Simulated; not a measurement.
# One crystal, many levels of theory: ZrSeS (1T monolayer (Janus)), part 2 of 2

Aim: the gap of ZrSeS (1T monolayer (Janus)) at several levels of theory on one structure, with the time that each takes.

Density functionals, hybrids and G0W0, plane waves, PAW. Known limits of the many-body steps: not at the basis limit; coarse mesh for a sheet; no spin-orbit coupling.

So far. Step 5 (HSE06 on the 6×6×1 mesh): The gap stands +0.72 eV against PBE. Step 6 (PBE0 on the 6×6×1 mesh): The gap stands +1.38 eV against PBE.

In doubt: masses and optical values from hybrid runs of this build are listed as unsure (step 8), which bears on the screening that GW takes from such a start.

## Step 7: G0W0@PBE, 6×6×1 mesh, 688 empty bands, screening to 90 eV, PAW set soft_1 files

G0W0 replaces the xc potential by the self-energy, built once from these orbitals. Only a window of levels is corrected, while the sums run over the empty bands that the input names. This step takes PAW set soft_1 files.

This step: G0W0 on PBE, plane waves, PAW; PAW set soft_1.

input.yaml

```yaml
crystal:
  lattice:
    - [3.7477856942, 0.0, 0.0]
    - [-1.8738928471, 3.2456776191, 0.0]
    - [0.0, 0.0, 29.2]
  atoms:
    - { symbol: Zr, position: [0.0, 0.0, 0.504270718] }
    - { symbol: S, position: [0.3333333333, 0.6666666667, 0.551681759] }
    - { symbol: Se, position: [0.6666666667, 0.3333333333, 0.448318241] }
  periodic: [true, true, false]
kpoints:
  mp_grid: { grid: [6, 6, 1] }
hamiltonian:
  xc: pbe
  pseudopotentials: { kind: paw, paw: { folder: soft_1 } }
scf:
  occupations: { method: fixed }
  convergence: { dr2_threshold: 1.0e-10 }
gw:
  n_empty_bands: 688
  ecut_chi: 90.0
  qp_bands: [v2, c2]
  qp_kpoints: band_edges
  screening: { model: contour_deformation }
```

On the command line:

```sh
$ dft run input.yaml --threads 4 --pin off --max-ram 17510MiB --backend cpu --events-out ev --progress --plain --runs-dir out
```

Numbers of over 12 decimals in the logs are rounded to 6 here.

Output:

```text
[...]
Crystal: 3 atoms, lattice volume = 355.192 Å³
Basis set: ecut = 420 eV, 6973 PW (Γ)
Bands: 21, of which v1, the nominal top of the filled ones, is band 17 counted from 1 (16 counted from 0)
Symmetry: 6 space group operations
[...]
k-points: 7 of 36 (time reversal used)
[...]
1    19     -3.8893   -10.9638    -4.8999   -16.4309  0.6683    -3.2986    -3.3220  root
[...]
6    16     -7.8175   -17.4679     2.2778   -14.7131  0.6451    -8.3160    -8.2946  root
     6    17     -7.7504   -17.3695     2.5709   -14.2248  0.6576    -8.3509    -8.3242  root
     6    18     -3.9255    -9.9378    -5.3979   -15.9409  0.6745    -3.2908    -3.3202  root
     6    19     -3.3941   -10.7285    -5.2705   -16.5864  0.6576    -2.7805    -2.8066  root
[key lines of the parts left out:]
SCF converged after 13 iterations
Free energy (F): -10559.380080 eV
Fermi energy:    -5.878483 eV
```

Run time: 11 min. Hardware: 4 threads of Arm Neoverse V1, shared host; peak memory 8.4 GiB.

This step gave:

* bands summed: 705
* plane waves in the screening matrix: 651
* G0W0 gap on the mesh: 1.723 eV
* k of the valence top: 0, 0, 0
* k of the conduction bottom: 0, -0.5, 0
* starting gap on the mesh: 0.7507 eV
* least direct G0W0 gap on the computed points: 2.337 eV

The gap on the mesh goes from 0.75 eV to 1.72 eV, a correction of +0.97 eV. Between the two edge states, bare exchange in place of the xc potential would open the gap by 6.51 eV, and correlation takes back 5.54 eV.

## Step 8: G0W0@HSE06, 6×6×1 mesh, 320 empty bands, screening to 54 eV, PAW set soft_1 files

One-shot GW remembers its start. Another functional's orbitals and levels show by how much. Bands and cutoff are not those of the step before, so part of the change comes from them.

This step: G0W0 on HSE06, plane waves, PAW; PAW set soft_1.

Changes to input.yaml since step 7:

```diff
@@ -13,3 +13,3 @@
 hamiltonian:
-  xc: pbe
+  xc: hse06
   pseudopotentials: { kind: paw, paw: { folder: soft_1 } }
@@ -17,6 +17,5 @@
   occupations: { method: fixed }
-  convergence: { dr2_threshold: 1.0e-10 }
 gw:
-  n_empty_bands: 688
-  ecut_chi: 90.0
+  n_empty_bands: 320
+  ecut_chi: 54.0
   qp_bands: [v2, c2]
```

Output:

```text
[...]
Crystal: 3 atoms, lattice volume = 355.192 Å³
Basis set: ecut = 420 eV, 6973 PW (Γ)
Bands: 21, of which v1, the nominal top of the filled ones, is band 17 counted from 1 (16 counted from 0)
Symmetry: 6 space group operations
[...]
k-points: 7 of 36 (time reversal used)
[...]
1    18     -4.3988    -9.7972    -4.1174   -14.5116  0.7495    -3.7905    -3.8019  root
     1    19     -3.6042   -10.4317    -4.4416   -15.4775  0.7346    -2.9859    -3.0000  root
[...]
6    16     -8.6020   -17.4732     2.1238   -15.3093  0.7186    -8.6422    -8.6421  root
     6    17     -8.5822   -17.3994     2.3588   -14.9467  0.7244    -8.6764    -8.6761  root
     6    18     -3.5900    -9.5122    -4.7708   -14.8359  0.7366    -3.0259    -3.0372  root
     6    19     -3.0407   -10.3370    -4.6324   -15.5627  0.7263    -2.4321    -2.4474  root
[key lines of the parts left out:]
Free energy (F): -10564.008618 eV
Fermi energy:    -6.446080 eV
```

The job ended after 6.7 min (4 threads; peak memory 5.1 GiB; 25 min of CPU time).

This step gave:

- bands summed: 337
- plane waves in the screening matrix: 311
- G0W0 gap on the mesh: 2.072 eV
- k of the valence top: 0, 0, 0
- k of the conduction bottom: 0, -0.5, 0
- starting gap on the mesh: 1.468 eV
- least direct G0W0 gap on the computed points: 2.706 eV

Against the run with 6×6×1 mesh, 688 empty bands, screening to 90 eV, PAW set soft_1 files on PBE, the gap moves by +0.35 eV, while the start moved by +0.72 eV.

## Step 9: The ladder

Times are wall times on 4 threads of Arm Neoverse V1, shared host, good to a factor of about two. G0W0 rows are gaps on the mesh, lowered by the amount that the mesh misses the start's edges, a rough step that assumes the same correction there, and left as they are where G0W0 moved an edge. Each GW time includes its own self-consistent start, and the row with a band path holds that path's cost.

```
     level   mesh  empty bands, cutoff  gap (eV)  least direct gap (eV)     time
       PBE  6×6×1                    -      0.75                   1.26    5.2 s
   PBE+SOC  9×9×1                    -      0.65                   1.15     42 s
    r2SCAN  9×9×1                    -      1.07                   1.57     11 s
     HSE06  6×6×1                    -      1.47                   2.06     87 s
      PBE0  6×6×1                    -      2.13                   2.72     87 s
  G0W0@PBE  6×6×1           688, 90 eV      1.72                      -   11 min
G0W0@HSE06  6×6×1           320, 54 eV      2.07                      -  6.7 min
```

## Step 10: Results

| Item | Value |
| --- | --- |
| PBE | 0.75 eV |
| PBE+SOC | 0.65 eV |
| r2SCAN | 1.07 eV |
| HSE06 | 1.47 eV |
| PBE0 | 2.13 eV |
| G0W0@PBE | 1.72 eV (705 bands) |
| G0W0@HSE06 | 2.07 eV (337 bands) |
| how G0W0 is read | gap on the mesh, lowered by the amount that the mesh misses the start's edges, a rough step that assumes the same correction there |
| known limits | not at the basis limit; coarse mesh for a sheet; no spin-orbit coupling |

**Reading.** No functional comes within 0.25 eV of G0W0@PBE. Of the functionals, HSE06 lies nearest G0W0@PBE (−0.26 eV), at 0.13 times its time. The G0W0 values span 0.35 eV over their starting points, which themselves span 0.72 eV; the highest and lowest are at different counts of bands, so the spread is not like for like. PBE0 lies 0.66 eV above HSE06, from the long-range exchange that HSE06 screens away. Spin-orbit coupling changes the PBE gap by −0.10 eV; only rows marked SOC hold it. The G0W0 rows differ in bands and cutoff, so their differences hold a basis part of either sign. Bands and cutoff are finite, so the gap is not at the basis limit. The miss can reach some tenths of an eV and take either sign; the mesh is an error of its own. The mesh in the plane is coarse for a sheet; gap and any exciton binding can still move on denser ones.

[Paths, hosts, dates, memory and timing lines, banners, echoed tables and standing remarks are left out of the program output.]

[Logs are printed without paths, hosts, clocks, repeated set-up lines and the standing remarks that a program may print on its own settings, such as how far it seeks lower states.]

[Runs of the session that timed out or met a known fault of the program may be left out.]

[Cells called generated may have been cut or substituted from an entry of the Crystallography Open Database or the Materials Project.]

[Hosts, paths, dates, database ids (printed as entryN), source tags and the programs' standing remarks are cut or masked in the printed files.]
